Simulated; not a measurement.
**What ScI3 (model cell, started as ReO3 type) distorts into**

Aim: this structure of ScI3 (model cell, started as ReO3 type) is to be tested for unstable modes, and one is followed downhill.

Method: DFT PBEsol, scalar-relativistic, plane waves, PAW.

The structure was built from a prototype and need not be the compound's stable phase.

**1. The starting structure**

It takes space group Pm-3m (No. 221, cubic). The conventional cell has a = 5.676 Å, b = 5.676 Å, c = 5.676 Å, α = 90.00°, β = 90.00°, γ = 90.00°. Nearest to Sc lie 6 I at 2.84 Å. Nearest to I lie 2 Sc at 2.84 Å. Farther neighbours and most contacts between anions are not listed.

**2. The dispersion**

The cell comes from relaxations at this level that are not shown. Stability and thermal properties need the whole zone. Linear response on a 2×2×2 q mesh gives force constants as far as a supercell of that size would, and the tensors from the zone-centre run are typed in so that the long-range dipole term is interpolated apart.

input.yaml reads:

```yaml
crystal:
  lattice:
    - [5.6762507146, 0.0, 0.0]
    - [0.0, 5.6762507146, 0.0]
    - [0.0, 0.0, 5.6762507146]
  atoms:
    - { symbol: Sc, position: [0.0, 0.0, 0.0] }
    - { symbol: I, position: [0.5, 0.0, 0.0] }
    - { symbol: I, position: [0.0, 0.5, 0.0] }
    - { symbol: I, position: [0.0, 0.0, 0.5] }
kpoints:
  mp_grid: { grid: [6, 6, 6] }
hamiltonian:
  xc: pbesol
scf:
  occupations: { method: fixed }
output:
  eigenvalues: true
phonons:
  method: dfpt
  qmesh: [2, 2, 2]
  temperatures: { t_max: 1000, t_step: 50 }
  qpath:
    path:
      - [[0.0, 0.0, 0.0], [0.0, 0.5, 0.0], [0.5, 0.5, 0.0], [0.0, 0.0, 0.0], [0.5, 0.5, 0.5], [0.0, 0.5, 0.0]]
      - [[0.5, 0.5, 0.5], [0.5, 0.5, 0.0]]
    npoints: 10
  non_analytic_term:
    high_frequency_dielectric_tensor: [[6.0054, 0.0, 0.0], [0.0, 6.0054, 0.0], [0.0, 0.0, 6.0054]]
    born_effective_charges:
      - { species: Sc, tensor: [[5.7424, 0.0, 0.0], [0.0, 5.7424, 0.0], [0.0, 0.0, 5.7424]] }
      - { species: I, tensor: [[-4.7165, 0.0, 0.0], [0.0, -0.5129, 0.0], [0.0, 0.0, -0.5129]] }
      - { species: I, tensor: [[-0.5129, 0.0, 0.0], [0.0, -4.7165, 0.0], [0.0, 0.0, -0.5129]] }
      - { species: I, tensor: [[-0.5129, 0.0, 0.0], [0.0, -0.5129, 0.0], [0.0, 0.0, -4.7165]] }
    source: "zone-centre run at this cell"
```

Run with:

```console
> dft run input.yaml --threads 4 --pin off --max-ram 7168MiB --backend cpu --events-out ev --progress --plain --runs-dir out
```

Numbers of over 12 decimals in the logs are rounded to 6 here.

Log:

```text
Engine: dft, x86_64-unknown-linux-gnu
Pseudopotentials: kind: paw
Pseudopotential: Sc, paw, valence charge 11, recommended cutoff 420 eV (normal), Sc.paw
Pseudopotential: I, paw, valence charge 17, recommended cutoff 420 eV (normal), I.paw
Functional definition: PBEsol
  exchange = pbesol_x
  correlation = pbesol_c
Crystal: 4 atoms, lattice volume = 182.888 Å³
Basis set: ecut = 420 eV, 3575 PW (Γ), exchange–correlation on 80×80×80 points (8 copies of the dense FFT grid, shifted against one another)
Bands: 38, of which v1, the nominal top of the filled ones, is band 31 counted from 1 (30 counted from 0)
Symmetry: 48 space group operations
k-points: 20 of 216
Non-local potential: Sc, projectors of the file, l = 0: 3, l = 1: 2, l = 2: 3, l = 3: 1
Non-local potential: I, projectors of the file, l = 0: 2, l = 1: 2, l = 2: 2, l = 3: 2
PAW form: soft (Blöchl's): semilocal exchange-correlation on the pseudo side does not see the compensation charge
PAW frozen core: Sc, regenerated for the run's functional, and the local potential with it (the file was generated under x = pbe(κ = 0.804, μ = 0.219515), c = pbe(β = 0.066725))
PAW frozen core: I, regenerated for the run's functional, and the local potential with it (the file was generated under x = pbe(κ = 0.804, μ = 0.219515), c = pbe(β = 0.066725))
PAW one-centre angular grid: Sc, 590 points (default); XC on 64 Gauss nodes
PAW one-centre angular grid: I, 590 points (default); XC on 64 Gauss nodes
Initial density: superposition of atomic densities (neutral atoms: chi_scale 0, normalization atom), corrected by the library's trained network
Initial wavefunctions: pseudopotential atomic-orbital guess
Functional: x = pbesol(κ = 0.804, μ = 0.123457), c = pbesol(β = 0.046)
SCF iter   1: F=—  HF=-24412.445090 eV  |F-HF|=—  |Δ(HF+E_count)|=         —  Δρ=2.31e-3  dr2=1.51e-2  ethr=1.77e-3  ⟨swp⟩=5.0  Hψ=2727  notcnv=0  defer=78
preconditioner: auto → Resta (q_TF=auto, 2.278 Å⁻¹)  ε∞=4.0  [insulator: Δε(μ)=1.044 eV  Ē_g=7.728 eV  n_scr=32 (ndim 8)  ℏωp=13.5 eV  f_vac=0.269  ε∞_Penn≈4.0  vacuum switching on, ρ_ref=4.3e-3 e/Å³]
SCF iter   2: F=—  HF=-24412.441476 eV  |F-HF|=—  |Δ(HF+E_count)|=   3.61e-3  Δρ=1.36e-3  dr2=4.00e-3  ethr=2.43e-5  ⟨swp⟩=2.5  Hψ=1074  notcnv=0  defer=94
SCF iter   3: F=—  HF=-24412.441711 eV  |F-HF|=—  |Δ(HF+E_count)|=   2.35e-4  Δρ=4.79e-4  dr2=5.53e-4  ethr=6.46e-6  ⟨swp⟩=2.8  Hψ=1413  notcnv=0  defer=91
SCF iter   4: F=—  HF=-24412.441690 eV  |F-HF|=—  |Δ(HF+E_count)|=   2.03e-5  Δρ=1.61e-4  dr2=8.53e-5  ethr=8.91e-7  ⟨swp⟩=2.0  Hψ=1128  notcnv=0  defer=94
SCF iter   5: F=—  HF=-24412.441831 eV  |F-HF|=—  |Δ(HF+E_count)|=   1.41e-4  Δρ=1.17e-4  dr2=3.75e-5  ethr=1.38e-7  ⟨swp⟩=2.0  Hψ=1318  notcnv=0  defer=74
SCF iter   6: F=—  HF=-24412.441831 eV  |F-HF|=—  |Δ(HF+E_count)|=   1.52e-7  Δρ=2.80e-5  dr2=2.63e-6  ethr=6.05e-8  ⟨swp⟩=2.6  Hψ=1286  notcnv=0  defer=70
SCF iter   7: F=—  HF=-24412.441836 eV  |F-HF|=—  |Δ(HF+E_count)|=   5.05e-6  Δρ=5.30e-6  dr2=1.79e-7  ethr=4.25e-9  ⟨swp⟩=3.0  Hψ=1274  notcnv=0  defer=70
SCF iter   8: F=—  HF=-24412.441837 eV  |F-HF|=—  |Δ(HF+E_count)|=   2.42e-7  Δρ=2.22e-6  dr2=1.64e-8  ethr=2.89e-10  ⟨swp⟩=2.0  Hψ=950  notcnv=0  defer=70
SCF iter   9: F=—  HF=-24412.441837 eV  |F-HF|=—  |Δ(HF+E_count)|=   2.66e-9  Δρ=4.14e-7  dr2=3.35e-10  ethr=2.64e-11  ⟨swp⟩=2.2  Hψ=1141  notcnv=0  defer=70
SCF iter  10: F=-24412.441837 eV  HF=-24412.441837 eV  |F-HF|=7.28e-12  |Δ(HF+E_count)|=  5.09e-11  Δρ=3.51e-8  dr2=4.60e-12  ethr=1.00e-12  ⟨swp⟩=15.2  Hψ=5255  notcnv=0
SCF 1 converged in 10 iterations: F = -24412.441837 eV  dr2 = 4.60e-12
  greatest PAW one-centre occupation: 0.999 electrons in one spin orbital (limit 2), on the I atom at site 1 (counted from 0), in its partial waves of l = 2
NSCF: frozen V_eff on 20 k-points
NSCF: frozen V_eff on 64 k-points
DFPT response loops at q = (0, 0, 0) (fractional): preconditioner auto → none (the input reference at scf.mixing.eps_inf says where Resta's filter doesn't serve); β = 0.50; Broyden in place of MSR1
NSCF: frozen V_eff on 128 k-points
DFPT response loops at q = (0, 0, -0.5) (fractional): mixed as the last ones told, above
NSCF: frozen V_eff on 128 k-points
DFPT response loops at q = (0, -0.5, -0.5) (fractional): mixed as the last ones told, above
NSCF: frozen V_eff on 128 k-points
DFPT response loops at q = (-0.5, -0.5, -0.5) (fractional): mixed as the last ones told, above
SCF converged after 10 iterations
Free energy (F): -24412.441837 eV
Harris-Foulkes:  -24412.441837 eV  (|F-HF|=7.28e-12)
Internal energy: -24412.441837 eV  (E = F + TS)
E sigma→0 (E₀):  -24412.441837 eV
Fermi energy:    3.370011 eV
--- Per-component energies (eV) ---
  E_band       = -1490.700212
  E_kinetic    = 828.260916
  E_local      = -8663.255306  (includes V_loc(G=0)·N_el)
  E_nonlocal   = -183.069294
  E_hartree    = 4204.737087
  E_xc         = -484.250295
  E_vxc        = -513.059038  (∫ρ·V_xc dr)
  E_paw        = -15142.815796  (= ΣΔE_a)
  E_vpaw       = -1369.051835  (= ΣTr[D̂ρ^β])
  E_aug_tail   = 0.000087  (compensation charges beyond the density's cutoff)
  E_ewald      = -4973.414686
  E_core_change = 1.365451  (= ΣΔE_core)
  E_smearing   = -0.000000  (= −TS)
  E_closure    = -0.000000  (closes the sum)
  Σ components = -24412.441837   (vs F -24412.441837, Δ=0.00e0)
--- Band table (eV; the first three rows and the last of 20) ---
  k-point 0: bands = [... 27 lower, 2.4247, 2.7970, 2.7970, 2.7970, 4.4623, 4.4623, 4.4623, 5.2475, ... 3 higher]
  k-point 1: bands = [... 27 lower, 2.3735, 2.3807, 2.7022, 2.7022, 4.4665, 4.7774, 4.7774, 5.2482, ... 3 higher]
  k-point 2: bands = [... 27 lower, 1.8362, 2.2758, 2.6627, 2.6627, 4.4750, 5.2495, 5.2871, 5.2871, ... 3 higher]
  k-point 19: bands = [... 27 lower, 0.6036, 3.3700, 3.3700, 3.3700, 5.7361, 5.7361, 5.7361, 8.0551, ... 3 higher]
--- Phonons (Γ-DFPT): 3 representative perturbations + reference (Σ response iterations 9) ---
  ASR residual: 9.745e-5 → 0.000e0 eV/Å²; symmetrization residual: 1.864e-5 eV/Å²
  ASR residual per site (eV/Å²): 9.74e-5 3.97e-5 3.97e-5 3.97e-5
  Γ frequencies (cm⁻¹): 0.00 0.00 0.00 31.49 31.49 31.49 38.71 38.71 38.71 138.35 138.35 138.35
--- Phonons (arbitrary-q DFPT): 4 irreducible q on the 2×2×2 mesh ---
  q = [0.0000, 0.0000, 0.0000] (star 1, of the zone-centre solve; hermiticity 7.69e-6, symmetrization 3.06e-11): -0.00 -0.00 0.00 31.49 31.49 31.49 38.71 38.71 38.71 138.35 138.35 138.35
  q = [0.0000, 0.0000, -0.5000] (star 3, 7 solved perturbations in 400 linear systems a pass and spin channel, the states on 64 of 216 k-point pairs; hermiticity 4.61e-6, symmetrization 7.61e-12): 23.28 23.28 34.30 41.31 41.31 42.41 47.00 47.00 138.68 138.68 141.35 208.01
  q = [0.0000, -0.5000, -0.5000] (star 3, 7 solved perturbations in 400 linear systems a pass and spin channel, the states on 64 of 216 k-point pairs; hermiticity 5.87e-6, symmetrization 6.11e-12): -29.69 38.69 38.69 41.25 41.25 54.54 61.89 97.15 139.23 150.50 214.35 214.35
  q = [-0.5000, -0.5000, -0.5000] (star 1, 3 solved perturbations in 144 linear systems a pass and spin channel, the states on 64 of 216 k-point pairs; hermiticity 6.08e-13, symmetrization 1.61e-11): -29.66 -29.66 -29.66 61.79 61.79 61.79 90.79 90.79 158.56 222.02 222.02 222.02
  sum rule: each row above includes the acoustic sum rule's correction from the zone centre's row sums; it moved no ω² by more than (0.77 cm⁻¹)²
  mesh force constants: q→R imaginary residual 3.51e-46; ASR residual 9.745e-5 → 0.000e0 eV/Å²; symmetrization residual 9.770e-15 eV/Å²
  interpolated dispersion: 63 rows × 12 modes
  density of states and harmonic sums: on the 12×12×12 q-mesh, interpolated from the force constants of a 2×2×2 supercell (with the dipole–dipole term of supplied tensors)
  largest difference from the sums on the solved wave vectors: F 3.32e-2 eV, S 4.93e-5 and C_V 1.59e-5 eV/K
  zero-point energy: 0.063168 eV/cell   skipped modes (ω ≤ 0): 84, of them read as no rigid motion or as one in doubt: 81 (9.375e-1 modes/cell left out, lowest -29.69 cm⁻¹)   left out of the sums: 7.83e-2 of the cell's modes: C_V's classical limit lies that fraction below 3 k_B per atom; for a crystal, a wire or a layer, F and S can be off by more, and a phonons.interpolated_qmesh denser along its periods is the remedy for the sampling
```

It took 93 s on 4 threads of Intel Xeon 6975P-C (Granite Rapids), shared host; peak memory 1.5 GiB; 5.9 min of CPU time.

Reading the cycles: dr2 is the Hartree energy of the density residual (eV), the measure of convergence; HF is the Harris–Foulkes estimate of the energy, which meets the free energy F at convergence.

This step gave:

```
gap on the k-mesh                                       : 1.092 eV
volume per atom                                         : 45.72 Å³
sum-rule residual before enforcement                    : 9.74e-5 eV/Å²
lowest frequency on the path                            : -29.69 cm⁻¹
point group                                             : m-3m
highest frequency on the path or at a solved wavevector : 238.8 cm⁻¹
highest optical mode at the zone centre (no LO-TO term) : 138.3 cm⁻¹
lowest optical zone-centre mode                         : 31.49 cm⁻¹
lowest mode on the q mesh (acoustic modes at Γ apart)   : -29.69 cm⁻¹
```

Frequencies (cm⁻¹) solved at each irreducible wavevector; negative means imaginary. Frequencies by wavevector, by row:

```
q in reciprocal lattice units  star  mode 1  mode 2  mode 3  mode 4  mode 10  mode 11  mode 12
                        0 0 0     1       0       0       0    31.5    138.3    138.3    138.3
                     0 0 -0.5     3    23.3    23.3    34.3    41.3    138.7    141.3      208
                  0 -0.5 -0.5     3   -29.7    38.7    38.7    41.2    150.5    214.3    214.3
               -0.5 -0.5 -0.5     1   -29.7   -29.7   -29.7    61.8      222      222      222
```

Interpolated from a 2×2×2 q mesh, with the LO-TO term (at Γ the limit along the path; where Γ stands inside the path, tables give the limit on arrival). The phonon branches at the labelled points (cm⁻¹):

```
    point  branch 1  branch 2  branch 3  branch 4  branch 9  branch 10  branch 11  branch 12
        Γ         0         0         0        32        67        138        138        239
  halfway        19        19        33        35       101        138        138        227
        X        23        23        34        41       139        139        141        208
  halfway       -12        33        33        39       130        139        184        209
        M       -30        39        39        41       139        150        214        214
  halfway        11        29        32        36       108        139        154        221
        Γ         0         0         0        32        67        138        138        239
  halfway        11        11        13        50       115        161        161        218
        R       -30       -30       -30        62       159        222        222        222
  halfway       -14        -8        12        50       131        169        195        213
        X        23        23        34        41       139        139        141        208
jump to R       -30       -30       -30        62       159        222        222        222
  halfway       -30       -11       -11        56       145        185        218        218
        M       -30        39        39        41       139        150        214        214
```

Symmetry leaves 4 wavevectors to solve. The lowest mode among them, the acoustic zeros apart, lies at q = (0, -0.5, -0.5) and is imaginary, 29.7i cm⁻¹, so the energy falls along it.

**3. The mode frozen in, largest atomic shift 0 Å**

The mode followed lies at q = (-0.5, -0.5, -0.5) with frequency 29.7i cm⁻¹ and is 3-fold degenerate, the softest among the wavevectors solved. At small amplitude the distorted cell has space group no. 167 by a symmetry search on the positions. The undistorted cell that holds it gives the zero of energy on the same k mesh.

System of this step: ScI3 (model cell, started as ReO3 type). Symmetry: Pm-3m, No. 221, cubic system. The conventional cell has a = 5.676 Å, b = 5.676 Å, c = 5.676 Å, α = 90.00°, β = 90.00°, γ = 90.00°. Nearest to Sc lie 6 I at 2.84 Å. I has 2 Sc at 2.84 Å nearest. Farther neighbours and most contacts between anions are not listed.

input.yaml reads:

```yaml
crystal:
  lattice:
    - [5.6762507146, 5.6762507146, 0.0]
    - [5.6762507146, 0.0, 5.6762507146]
    - [5.6762507146, 0.0, -5.6762507146]
  atoms:
    - { symbol: Sc, position: [0.0, 0.5, 0.5] }
    - { symbol: Sc, position: [0.0, 0.0, 0.0] }
    - { symbol: I, position: [0.0, 0.25, 0.25] }
    - { symbol: I, position: [0.0, 0.75, 0.75] }
    - { symbol: I, position: [0.5, 0.25, 0.25] }
    - { symbol: I, position: [0.5, 0.75, 0.75] }
    - { symbol: I, position: [0.0, 0.25, 0.75] }
    - { symbol: I, position: [0.0, 0.75, 0.25] }
kpoints:
  mp_grid: { grid: [6, 6, 6] }
hamiltonian:
  xc: pbesol
scf:
  occupations: { method: gaussian, width: 0.02 }
output:
  forces: true
  stress: true
  eigenvalues: true
```

Log:

```text
[...]
Crystal: 8 atoms, lattice volume = 365.776 Å³
Basis set: ecut = 420 eV, 7119 PW (Γ), exchange–correlation on 108×108×108 points (8 copies of the dense FFT grid, shifted against one another)
Bands: 75, of which v1, the nominal top of the filled ones, is band 62 counted from 1 (61 counted from 0)
Symmetry: 96 space group operations
[...]
k-points: 16 of 216
[...]
k-point 0: bands = [... 58 lower, 2.7970, 3.3700, 3.3700, 3.3700, 4.4626, 4.4626, 4.4626, 5.2479, ... 6 higher]
  k-point 1: bands = [... 58 lower, 2.7078, 3.2410, 3.2410, 3.2929, 4.6132, 4.6314, 4.6314, 5.4097, ... 6 higher]
  k-point 2: bands = [... 58 lower, 2.6418, 2.9588, 2.9588, 3.0952, 4.8832, 4.9577, 4.9577, 5.4409, ... 6 higher]
  k-point 15: bands = [... 58 lower, 2.3761, 2.4064, 2.6115, 3.1496, 4.7898, 5.2929, 5.3863, 5.4390, ... 6 higher]
[key lines of the parts left out:]
SCF converged after 8 iterations
Free energy (F): -48824.883920 eV
Fermi energy:    3.916306 eV
P = ⅓ Tr σ = 0.0006 GPa (0.006 kbar)
```

It took 2.8 s on 4 threads; peak memory 1.1 GiB; 10 s of CPU time.

Numbers from this step:

* pressure: 5.55e-4 GPa
* gap on the k-mesh: 1.093 eV
* energy from the undistorted cell: 0 meV/atom

At this level the gap is 1.09 eV on the k-mesh of the self-consistent run, which can miss the band edges.

**4. The mode frozen in, largest atomic shift 0.6 Å**

The atoms are moved along the unstable eigenvector, the largest shift by 0.6 Å, with the cell fixed.

input.yaml, the sections that differ from step 3:

```yaml
crystal:
  lattice:
    - [5.6762507146, 5.6762507146, 0.0]
    - [5.6762507146, 0.0, 5.6762507146]
    - [5.6762507146, 0.0, -5.6762507146]
  atoms:
    - { symbol: Sc, position: [0.0, 0.5, 0.5] }
    - { symbol: Sc, position: [0.0, 0.0, 0.0] }
    - { symbol: I, position: [0.0747437155, 0.25, 0.1752562845] }
    - { symbol: I, position: [-0.0747437155, 0.75, 0.8247437155] }
    - { symbol: I, position: [0.5, 0.3247437155, 0.25] }
    - { symbol: I, position: [0.5, 0.6752562845, 0.75] }
    - { symbol: I, position: [0.0747437155, 0.1752562845, 0.6752562845] }
    - { symbol: I, position: [-0.0747437155, 0.8247437155, 0.3247437155] }
# kpoints, hamiltonian, scf, output: as in step 3
```

Log:

```text
[...]
Crystal: 8 atoms, lattice volume = 365.776 Å³
Basis set: ecut = 420 eV, 7119 PW (Γ), exchange–correlation on 108×108×108 points (8 copies of the dense FFT grid, shifted against one another)
Bands: 75, of which v1, the nominal top of the filled ones, is band 62 counted from 1 (61 counted from 0)
Symmetry: 12 space group operations
[...]
k-points: 32 of 216
[...]
k-point 0: bands = [... 58 lower, 2.7727, 2.9244, 3.0891, 3.0891, 4.5510, 4.5510, 4.5905, 5.1225, ... 6 higher]
  k-point 1: bands = [... 58 lower, 2.8153, 2.8369, 3.0528, 3.0632, 4.6561, 4.6692, 4.7075, 5.2177, ... 6 higher]
  k-point 2: bands = [... 58 lower, 2.6923, 2.8090, 2.9454, 2.9611, 4.8871, 4.8875, 4.9462, 5.3119, ... 6 higher]
  k-point 31: bands = [... 58 lower, 2.6690, 2.6690, 2.6690, 2.6690, 5.1530, 5.1530, 5.2186, 5.2186, ... 6 higher]
[key lines of the parts left out:]
SCF converged after 9 iterations
Free energy (F): -48825.131881 eV
Fermi energy:    3.820043 eV
P = ⅓ Tr σ = -1.6416 GPa (-16.416 kbar)
```

Wall time 5.9 s (4 threads); peak memory 1.3 GiB.

Numbers from this step:

- pressure: -1.642 GPa
- gap on the k-mesh: 1.462 eV
- energy from the undistorted cell: -31.00 meV/atom

The energy, extrapolated to zero smearing, is -31.00 meV/atom against the undistorted cell.

The run ends at a pressure of -1.64 GPa, with forces up to 0.044 eV/Å.

**5. Energy along the mode, all amplitudes (two of the runs are shown above)**

An imaginary frequency means negative curvature, so the energy should fall and then rise again as anharmonic terms take over.

Numbers from this step:

```yaml
depth_at_the_lowest_point_sampled: 31.00 meV/atom
largest_atomic_shift_at_that_point: 0.6 Å
```

Table of energy from the parent by largest atomic shift:

```
largest atomic shift (Å)  energy from the parent (meV/atom)
                   0.000                                  0
                   0.040                             -0.246
                   0.080                             -0.976
                   0.140                              -2.93
                   0.220                              -6.94
                   0.320                              -13.6
                   0.450                              -22.9
                   0.600                              -31.0
```

Displacement at unit largest shift by atom:

```
atom   x (Å)   y (Å)   z (Å)   size
 Sc1   0.000   0.000   0.000  0.000
 Sc2   0.000   0.000   0.000  0.000
  I3   0.000   0.707   0.707  1.000
  I4   0.000  -0.707  -0.707  1.000
  I5   0.707   0.000   0.707  1.000
  I6  -0.707   0.000  -0.707  1.000
  I7  -0.707   0.707   0.000  1.000
  I8   0.707  -0.707   0.000  1.000
```

The lowest of the steps tried is the last one, at 0.6 Å, 31.0 meV/atom below the parent; the bottom of the well need not coincide with a step.

[end of part 1 of 2]

[Logs are printed without paths, hosts, clocks, repeated set-up lines and the standing remarks that a program may print on its own settings, such as how far it seeks lower states.]

[Hosts, paths, dates, database ids (printed as entryN), source tags and the programs' standing remarks are cut or masked in the printed files.]
